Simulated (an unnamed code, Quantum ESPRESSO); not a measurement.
# Ba(110), 5 layers, one monolayer of Br on hollow sites: vacuum level and surface dipole, part 2 of 6

How much energy does it take to lift an electron out of Ba(110), 5 layers, one monolayer of Br on hollow sites, and how far do the settings matter?

Quantum ESPRESSO 7.5; plane-wave DFT, PBE, GBRV ultrasoft pseudopotentials; geometry and cross-check by the unnamed code with PAW datasets.

So far. Step 2 (Relaxation with the unnamed code): The relaxation lowers the energy by 72 meV an atom. Held were the atoms numbered 1, 2 and 3; the forces quoted are those on the free ones.

## Step 3: SCF with pw.x

The two faces differ, so the slab has a dipole. tefield with eamp = 0 and dipfield cancel the false field of the periodic images; the ramp (emaxpos, eopreg) must lie in the vacuum. pw.x drops all symmetry for this, which costs k-points.

Level of this step: plane-wave DFT, PBE, GBRV ultrasoft pseudopotentials (Quantum ESPRESSO 7.5).

scf.in

```
&control
  prefix = 'scf'
  outdir = './out'
  pseudo_dir = './pseudo'
  calculation = 'scf'
  tprnfor = .true.
  tefield = .true.
  dipfield = .true.
/
&system
  ibrav = 0
  nat = 6
  ntyp = 2
  ecutwfc = 40
  ecutrho = 200
  occupations = 'smearing'
  smearing = 'mv'
  degauss = 0.02
  edir = 3
  emaxpos = 0.97
  eopreg = 0.04
  eamp = 0.0
/
&electrons
  conv_thr = 1e-07
  mixing_beta = 0.4
  electron_maxstep = 120
  mixing_mode = 'local-TF'
/
ATOMIC_SPECIES
  Ba  137.3270  ba_pbe_v1.uspp.F.UPF
  Br  79.9040  br_pbe_v1.4.uspp.F.UPF
CELL_PARAMETERS angstrom
  3.54967604160000 -2.51000000000000 0.00000000000000
  3.54967604160000 2.51000000000000 0.00000000000000
  0.00000000000000 0.00000000000000 33.19870416620000
ATOMIC_POSITIONS crystal
  Ba  0.000000000000 0.000000000000 0.250009758200
  Ba  0.500000000000 0.500000000000 0.356931884500
  Ba  0.000000000000 0.000000000000 0.463854010900
  Ba  0.498790601591 0.498790601591 0.571344260004
  Ba  0.004422098967 0.004422098967 0.686507934174
  Br  0.391965907607 0.391965907607 0.739781559901
K_POINTS automatic
  8 8 1 0 0 0
```

Started as:

```console
$ OMP_NUM_THREADS=1 mpirun -n 4 pw.x -nk 4 -in scf.in > scf.out
```

Output:

```text
Program PWSCF v.7.5 starts
[citation notice left out]

     Parallel version (MPI & OpenMP), running on       4 processor cores
     Number of MPI processes:                 4
     Threads/MPI process:                     1

     MPI processes distributed on     1 nodes
[...]
Current dimensions of program PWSCF are:
     Max number of different atomic species (ntypx) = 10
     Max number of k-points (npk) =  40000
     Max angular momentum in pseudopotentials (lmaxx) =  4
     Presently no symmetry can be used with electric field

     K-points division:     npool     =       4
     Subspace diagonalization in iterative solution of the eigenvalue problem:
     a serial algorithm will be used

     G-vector sticks info
     --------------------
     sticks:   dense  smooth     PW     G-vecs:    dense   smooth      PW
     Sum        1019     809    241               190873   136493   22137

     Using Slab Decomposition

     bravais-lattice index     =            0
     lattice parameter (alat)  =       8.2155  a.u.
     unit-cell volume          =    3992.1805 (a.u.)^3
     number of atoms/cell      =            6
     number of atomic types    =            2
     number of electrons       =        57.00
     number of Kohn-Sham states=           35
     kinetic-energy cutoff     =      40.0000  Ry
     charge density cutoff     =     200.0000  Ry
     scf convergence threshold =      1.0E-07
     mixing beta               =       0.4000
     number of iterations used =            8  local-TF  mixing
     Exchange-correlation=  SLA  PW   PBX  PBC
                           (   1   4   3   4   0   0   0)

     celldm(1)=   8.215485  celldm(2)=   0.000000  celldm(3)=   0.000000
     celldm(4)=   0.000000  celldm(5)=   0.000000  celldm(6)=   0.000000

     crystal axes: (cart. coord. in units of alat)
               a(1) = (   0.816497  -0.577350   0.000000 )
               a(2) = (   0.816497   0.577350   0.000000 )
               a(3) = (   0.000000   0.000000   7.636367 )

     reciprocal axes: (cart. coord. in units 2 pi/alat)
               b(1) = (  0.612372 -0.866025  0.000000 )
               b(2) = (  0.612372  0.866025 -0.000000 )
               b(3) = ( -0.000000  0.000000  0.130952 )

     PseudoPot. # 1 for Ba read from file:
     ./pseudo/ba_pbe_v1.uspp.F.UPF
     Pseudo is Ultrasoft + core correction, Zval = 10.0
     Generated by new atomic code, or converted to UPF format
     Using radial grid of  907 points,  7 beta functions with:
                l(1) =   0
                l(2) =   0
                l(3) =   1
                l(4) =   1
                l(5) =   2
                l(6) =   2
                l(7) =   3
     Q(r) pseudized with  6 coefficients,  rinner =    1.700   1.700   1.700
                                                       1.700   1.700   1.700
                                                       1.700

     PseudoPot. # 2 for Br read from file:
     ./pseudo/br_pbe_v1.4.uspp.F.UPF
     Pseudo is Ultrasoft + core correction, Zval =  7.0
     Generated by new atomic code, or converted to UPF format
     Using radial grid of  879 points,  6 beta functions with:
                l(1) =   0
                l(2) =   0
                l(3) =   1
                l(4) =   1
                l(5) =   2
                l(6) =   2
     Q(r) pseudized with  8 coefficients,  rinner =    1.100   1.100   1.100
                                                       1.100   1.100

     atomic species   valence    mass     pseudopotential
     Ba               10.00   137.32700     Ba( 1.00)
     Br                7.00    79.90400     Br( 1.00)

     No symmetry found

   Cartesian axes

     site n.     atom                  positions (alat units)
         1        Ba     tau(   1) = (   0.0000000   0.0000000   1.9091662  )
         2        Ba     tau(   2) = (   0.8164966   0.0000000   2.7256628  )
         3        Ba     tau(   3) = (   0.0000000   0.0000000   3.5421594  )
         4        Ba     tau(   4) = (   0.8145216   0.0000000   4.3629944  )
         5        Ba     tau(   5) = (   0.0072213  -0.0000000   5.2424264  )
         6        Br     tau(   6) = (   0.6400776  -0.0000000   5.6492434  )

     number of k points=    34  Marzari-Vanderbilt smearing, width (Ry)=  0.0200
                       cart. coord. in units 2pi/alat
        k(    1) = (   0.0000000   0.0000000   0.0000000), wk =   0.0312500
        k(    2) = (   0.0765466   0.1082532   0.0000000), wk =   0.0625000
        k(    3) = (   0.1530931   0.2165064   0.0000000), wk =   0.0625000
        k(    4) = (   0.2296397   0.3247595   0.0000000), wk =   0.0625000
        k(    5) = (  -0.3061862  -0.4330127   0.0000000), wk =   0.0312500
        k(    6) = (   0.0765466  -0.1082532   0.0000000), wk =   0.0625000
        k(    7) = (   0.1530931   0.0000000   0.0000000), wk =   0.0625000
        k(    8) = (   0.2296397   0.1082532   0.0000000), wk =   0.0625000
        k(    9) = (   0.3061862   0.2165064   0.0000000), wk =   0.0625000
        k(   10) = (  -0.2296397  -0.5412659   0.0000000), wk =   0.0625000
[...]
k(   34) = (  -0.6123724   0.0000000   0.0000000), wk =   0.0312500

     Dense  grid:   190873 G-vectors     FFT dimensions: (  40,  40, 288)

     Smooth grid:   136493 G-vectors     FFT dimensions: (  36,  36, 256)

     Initial potential from superposition of free atoms

     starting charge      56.9250, renormalised to      57.0000

     negative rho (up, down):  4.728E-01 0.000E+00

     Adding external electric field

     Computed dipole along edir(3) :
        Dipole               -0.1583 Ry au,         -0.4022 Debye
        Dipole field         -0.0005 Ry au,

        Potential amp.        0.0600 Ry
        Total length         60.2270 bohr

     Starting wfcs are   69 randomized atomic wfcs

     Self-consistent Calculation

     iteration #  1     ecut=    40.00 Ry     beta= 0.40
     Davidson diagonalization with overlap
     ethr =  1.00E-02,  avg # of iterations =  2.0

     negative rho (up, down):  4.612E-01 0.000E+00

     Adding external electric field

     Computed dipole along edir(3) :
        Dipole               -0.1927 Ry au,         -0.4897 Debye
        Dipole field         -0.0006 Ry au,

        Potential amp.        0.0731 Ry
[...]
negative rho (up, down):  4.409E-01 0.000E+00

[...]
Dipole               -0.2897 Ry au,         -0.7365 Debye
[...]
total energy              =    -398.42252908 Ry
     estimated scf accuracy    <       0.00086314 Ry

     iteration # 16     ecut=    40.00 Ry     beta= 0.40
[...]
negative rho (up, down):  4.409E-01 0.000E+00

[...]
Dipole               -0.2717 Ry au,         -0.6906 Debye
[...]
total energy              =    -398.42260690 Ry
     estimated scf accuracy    <       0.00012217 Ry

     iteration # 17     ecut=    40.00 Ry     beta= 0.40
[...]
negative rho (up, down):  4.409E-01 0.000E+00

[...]
Dipole               -0.2767 Ry au,         -0.7034 Debye
[...]
total energy              =    -398.42263017 Ry
     estimated scf accuracy    <       0.00006153 Ry

     iteration # 18     ecut=    40.00 Ry     beta= 0.40
[...]
negative rho (up, down):  4.410E-01 0.000E+00

[...]
Dipole               -0.2769 Ry au,         -0.7039 Debye
[...]
total energy              =    -398.42264051 Ry
     estimated scf accuracy    <       0.00002146 Ry

     iteration # 19     ecut=    40.00 Ry     beta= 0.40
[...]
negative rho (up, down):  4.410E-01 0.000E+00

[...]
Dipole               -0.2761 Ry au,         -0.7018 Debye
[...]
total energy              =    -398.42264140 Ry
     estimated scf accuracy    <       0.00003138 Ry

     iteration # 20     ecut=    40.00 Ry     beta= 0.40
[...]
negative rho (up, down):  4.410E-01 0.000E+00

[...]
Dipole               -0.2769 Ry au,         -0.7039 Debye
[...]
total energy              =    -398.42264184 Ry
     estimated scf accuracy    <       0.00000212 Ry

     iteration # 21     ecut=    40.00 Ry     beta= 0.40
[...]
negative rho (up, down):  4.410E-01 0.000E+00

[...]
Dipole               -0.2770 Ry au,         -0.7039 Debye
[...]
total energy              =    -398.42264192 Ry
     estimated scf accuracy    <       0.00000066 Ry

     iteration # 22     ecut=    40.00 Ry     beta= 0.40
[...]
negative rho (up, down):  4.410E-01 0.000E+00

[...]
Dipole               -0.2771 Ry au,         -0.7043 Debye
[...]
total energy              =    -398.42264193 Ry
     estimated scf accuracy    <       0.00000013 Ry

     iteration # 23     ecut=    40.00 Ry     beta= 0.40
[...]
negative rho (up, down):  4.410E-01 0.000E+00

[...]
Dipole               -0.2742 Ry au,         -0.6969 Debye
[...]
End of self-consistent calculation

          k = 0.0000 0.0000 0.0000 ( 17127 PWs)   bands (ev):

   -27.1008 -27.0650 -26.7439 -26.7078 -26.6694 -14.1482 -12.3723 -12.1678
   -12.1055 -12.0900 -12.0643 -12.0371 -11.9780 -11.8564 -11.8159 -11.7541
   -11.7257 -11.7238 -11.6884 -11.6812 -11.6438  -2.4315  -2.0670  -1.7205
    -0.4324  -0.0260   0.5459   1.0864   1.7466   2.5869   2.8892   2.9904
     3.1676   3.2193   3.2869

          k = 0.0765 0.1083 0.0000 ( 17092 PWs)   bands (ev):

   -27.0977 -27.0613 -26.7404 -26.7046 -26.6668 -14.1526 -12.3645 -12.2182
   -12.1273 -12.1205 -12.0554 -12.0377 -11.9638 -11.8751 -11.8315 -11.7836
   -11.7459 -11.7293 -11.7139 -11.6970 -11.6625  -2.3588  -2.1325  -1.7750
    -0.2223   0.1713   0.7334   1.2860   1.8956   2.6213   2.8750   2.9426
     3.0681   3.1302   3.2106

          k = 0.1531 0.2165 0.0000 ( 17086 PWs)   bands (ev):

   -27.0903 -27.0524 -26.7320 -26.6971 -26.6604 -14.1677 -12.3466 -12.2843
   -12.2380 -12.1423 -12.0701 -12.0159 -11.9762 -11.9433 -11.8969 -11.8517
   -11.7966 -11.7653 -11.7346 -11.7073 -11.6728  -2.3370  -2.1833  -1.8255
     0.3336   0.6599   1.1474   1.6971   2.1952   2.6017   2.7425   2.7799
     2.9015   3.0070   3.0516

          k = 0.2296 0.3248 0.0000 ( 17040 PWs)   bands (ev):

   -27.0828 -27.0434 -26.7234 -26.6895 -26.6541 -14.1896 -12.3509 -12.3301
   -12.2995 -12.1654 -12.0814 -12.0732 -12.0474 -11.9906 -11.9721 -11.8823
   -11.8175 -11.7909 -11.7497 -11.7042 -11.6764  -2.5193  -2.0540  -1.8274
     1.0279   1.1567   1.4180   1.7933   2.2452   2.6074   2.7235   2.7840
     2.8610   2.8808   2.9751

          k =-0.3062-0.4330 0.0000 ( 16988 PWs)   bands (ev):

   -27.0797 -27.0397 -26.7199 -26.6863 -26.6515 -14.2006 -12.3955 -12.3260
   -12.2875 -12.1838 -12.1026 -12.0964 -12.0732 -12.0227 -12.0125 -11.8441
   -11.8378 -11.8114 -11.7536 -11.7018 -11.6780  -2.5893  -2.0187  -1.8124
     1.3672   1.3849   1.5732   1.6347   2.1397   2.5347   2.6976   2.7496
     2.8106   2.8743   2.9992

          k = 0.0765-0.1083 0.0000 ( 17092 PWs)   bands (ev):

   -27.0977 -27.0613 -26.7404 -26.7046 -26.6668 -14.1526 -12.3645 -12.2182
   -12.1273 -12.1205 -12.0554 -12.0377 -11.9638 -11.8751 -11.8315 -11.7836
   -11.7459 -11.7293 -11.7139 -11.6970 -11.6625  -2.3588  -2.1325  -1.7750
    -0.2223   0.1713   0.7334   1.2860   1.8956   2.6213   2.8750   2.9429
     3.0682   3.1303   3.2106

[...]
the Fermi energy is     2.1675 ev

!    total energy              =    -398.42264187 Ry
     estimated scf accuracy    <       0.00000006 Ry
     smearing contrib. (-TS)   =       0.00093853 Ry
     internal energy E=F+TS    =    -398.42358040 Ry

     The total energy is F=E-TS. E is the sum of the following terms:
     one-electron contribution =   -1198.41684718 Ry
     hartree contribution      =     605.21414423 Ry
     xc contribution           =    -164.21563727 Ry
     ewald contribution        =     358.99452321 Ry
     electric field correction =       0.00023661 Ry

     convergence has been achieved in  23 iterations

     negative rho (up, down):  4.410E-01 0.000E+00

     Forces acting on atoms (cartesian axes, Ry/au):

     atom    1 type  1   force =     0.00000126    0.00000006    0.00210920
     atom    2 type  1   force =     0.00000311   -0.00000002   -0.00239764
     atom    3 type  1   force =    -0.00005039   -0.00000002    0.00025566
     atom    4 type  1   force =     0.00003748   -0.00000001   -0.00019482
     atom    5 type  1   force =     0.00003732   -0.00000007   -0.00101541
     atom    6 type  2   force =    -0.00002876    0.00000006    0.00124302

     Total force =     0.003589     Total SCF correction =     0.000840
     SCF correction compared to forces is large: reduce conv_thr to get better values

[...]
=------------------------------------------------------------------------------=
   JOB DONE.
=------------------------------------------------------------------------------=
[key lines of the parts left out:]
Dipole field         -0.0009 Ry au,
```

Hardware: 4 MPI ranks of Arm Neoverse V1, shared host.

This step gave:

| Quantity | Value |
| --- | --- |
| free energy | -5420.8162 eV |
| Fermi energy | 2.167 eV |
| dipole along the normal | -0.1451 e·Å |

The run needed 23 iterations to bring the estimated error under 1e-07 Ry; the largest force on any atom, held or free, is 0.06 eV/Å.

## Step 4: Potential by pp.x

plot_num = 11 writes the bare and Hartree potential. It leaves out exchange and correlation, which fade slowly, so it flattens close to the surface.

pot.in

```
&inputpp
  prefix = 'scf'
  outdir = './out'
  filplot = 'pot.dat'
  plot_num = 11
/
```

Started as:

```console
$ OMP_NUM_THREADS=1 mpirun -n 4 pp.x -in pot.in > pot.out
```

Output:

```text
[banner, memory and clock lines left out]
Program POST-PROC v.7.5 starts

          URL

     ./out/scf.save/

     IMPORTANT: XC functional enforced from input :
     Exchange-correlation= PBE
                           (   1   4   3   4   0   0   0)
     Any further DFT definition will be discarded
     Please, verify this is what you really want

     negative rho (up, down):  4.410E-01 0.000E+00

     Adding external electric field

     Computed dipole along edir(3) :
        Dipole               -0.2742 Ry au,         -0.6969 Debye
        Dipole field         -0.0009 Ry au,

        Potential amp.        0.1040 Ry
        Total length         60.2270 bohr

     Calling punch_plot, plot_num =  11

     Adding external electric field

     Computed dipole along edir(3) :
        Dipole               -0.2742 Ry au,         -0.6969 Debye
        Dipole field         -0.0009 Ry au,

        Potential amp.        0.1040 Ry
        Total length         60.2270 bohr

     Writing data to file  pot.dat
     Message from routine chdens:
     namelist plot not found or invalid, exiting
```

Hardware: 4 MPI ranks.

Read from the output:

```
work function of the upper face                                       : 3.895 eV
slope of the potential above                                          : 3.85e-5 eV/Å
upper vacuum line continued to the top atoms, over the Fermi level    : 3.894 eV
work function of the lower face                                       : 2.419 eV
slope of the potential below                                          : -0.002931 eV/Å
lower vacuum line continued to the bottom atoms, over the Fermi level : 2.403 eV
```

The potential energy, planar mean oscillates, so the rows of the table below give means over windows of 3.69 Å about each position, cut where the curve ends. Its maxima inside the range that stand out by 2 % of the span (Å: eV): 10.0: 1.48, 13.6: 1.43, 17.2: 1.54, 20.9: 1.98, 24.6: 4.68, 32.2: 3.89. Its minima: 8.3: -6.17, 11.9: -6.00, 15.4: -6.04, 19.0: -6.17, 22.8: -6.63, 25.1: -0.525.

Electrostatic potential energy of an electron, with the sawtooth; zero at the Fermi level. The potential energy, planar mean by z; means over each step:

| z (Å) | potential energy, planar mean (eV) |
| --- | --- |
| 1.84 | 2.44 |
| 5.54 | 1.65 |
| 9.23 | -2.22 |
| 12.92 | -2.18 |
| 16.61 | -2.18 |
| 20.30 | -1.77 |
| 23.98 | -1.86 |
| 27.68 | 3.84 |
| 31.37 | 3.77 |

Electrostatic potential energy in the ca plane at fractional y = 0.000, with atoms of Ba within 0.2 Å of it. With pseudopotentials it is smooth inside the atoms' cores, unlike the true potential.

Ten even steps from '0' (-27 eV) to '9' (4 eV), each cell a mean:
```
00378999999999986200002688999999999999999999
02578999999999987410024789999999999999999999
46789999999999998754457889999999999999999999
78899999989999999877778899999999999999999999
88999999888999999988888999999999999999999999
89999999888999999988889999999999999999999999
88899999989999999887788999999999999999999999
67889999999999998765567899999999999999999999
24689999999999987531135789999999999999999999
01478999999999986300003689999999999999999999
00378999999999985100001588999999999999999999
```
Columns run along c (16.0 Å, from fractional 0.47 to 0.95 of the cell; values clipped at the 3rd and 97th percentile), rows up along a (4.3 Å). Atoms in or near the plane, at fractional coordinates: Ba at (0.69, 0.00).

The vacuum is flat to 2.9 meV/Å, so its level is well defined. Inside the slab the curve depends on the local part of the pseudopotentials; only the vacuum level has a meaning of its own.

## Step 5: Macroscopic average

average.x takes the planar mean and smooths it over a window of one repeat.

avg.in

```
1
pot.dat
1.0
374
3
6.7079155497
```

Started as:

```console
$ OMP_NUM_THREADS=1 average.x < avg.in > avg.out
```

Output:

```text
[banner, memory and clock lines left out]
Program AVERAGE v.7.5 starts

          URL

     Reading header from file  pot.dat
     Reading data from file  pot.dat
     Output written to file avg.dat

[...]
```

This step gave:

* average.x's running mean inside the slab, on the run's own zero: 0.02819 eV
* mean potential by an exact Fourier window inside the slab, on the run's own zero: 0.02891 eV

Electrostatic potential energy of an electron, with the sawtooth; zero at the Fermi level; window 3.5497 Å. Table of potential energy by z:

| z (Å) | planar mean (eV) | running mean (eV) |
| --- | --- | --- |
| 0 | 2.79 | 3.02 |
| 1 | 2.42 | 2.60 |
| 2 | 2.42 | 2.42 |
| 3 | 2.42 | 2.41 |
| 4 | 2.41 | 2.37 |
| 5 | 2.33 | 2.14 |
| 6 | 1.92 | 1.00 |
| 7 | -0.0651 | -1.34 |
| 8 | -5.84 | -2.45 |
| 9 | -3.42 | -2.29 |
| 10 | 1.46 | -2.03 |
| 11 | -2.15 | -2.12 |
| 12 | -5.89 | -2.20 |
| 13 | -0.153 | -2.09 |
| 14 | 0.881 | -2.07 |
| 15 | -5.26 | -2.22 |
| 16 | -4.10 | -2.17 |
| 17 | 1.41 | -1.99 |
| 18 | -1.34 | -2.13 |
| 19 | -6.17 | -2.21 |
| 20 | -0.816 | -1.80 |
| 21 | 1.90 | -1.49 |
| 22 | -3.05 | -2.32 |
| 23 | -6.44 | -2.72 |
| 24 | -3.36 | -1.91 |
| 25 | 0.112 | 0.937 |
| 26 | 3.53 | 3.06 |
| 27 | 3.88 | 3.57 |
| 28 | 3.89 | 3.88 |
| 29 | 3.89 | 3.89 |
| 30 | 3.89 | 3.89 |
| 31 | 3.89 | 3.85 |
| 32 | 3.89 | 3.53 |
| 33 | 3.01 | 3.10 |

Where the running mean is not flat inside, average.x's window, rounded to the grid, doesn't match the spacings there.

(Part 2 of 6 ends here.)

[Logs are printed without paths, hosts, clocks, repeated set-up lines and the standing remarks that a program may print on its own settings, such as how far it seeks lower states.]

[Hosts, paths, dates, database ids (printed as entryN), source tags and the programs' standing remarks are cut or masked in the printed files.]

[Maps of the electrostatic potential energy from the unnamed code leave out the sawtooth potential of an applied field or a dipole correction, so their vacuum need not be flat; planar profiles and work functions include it.]
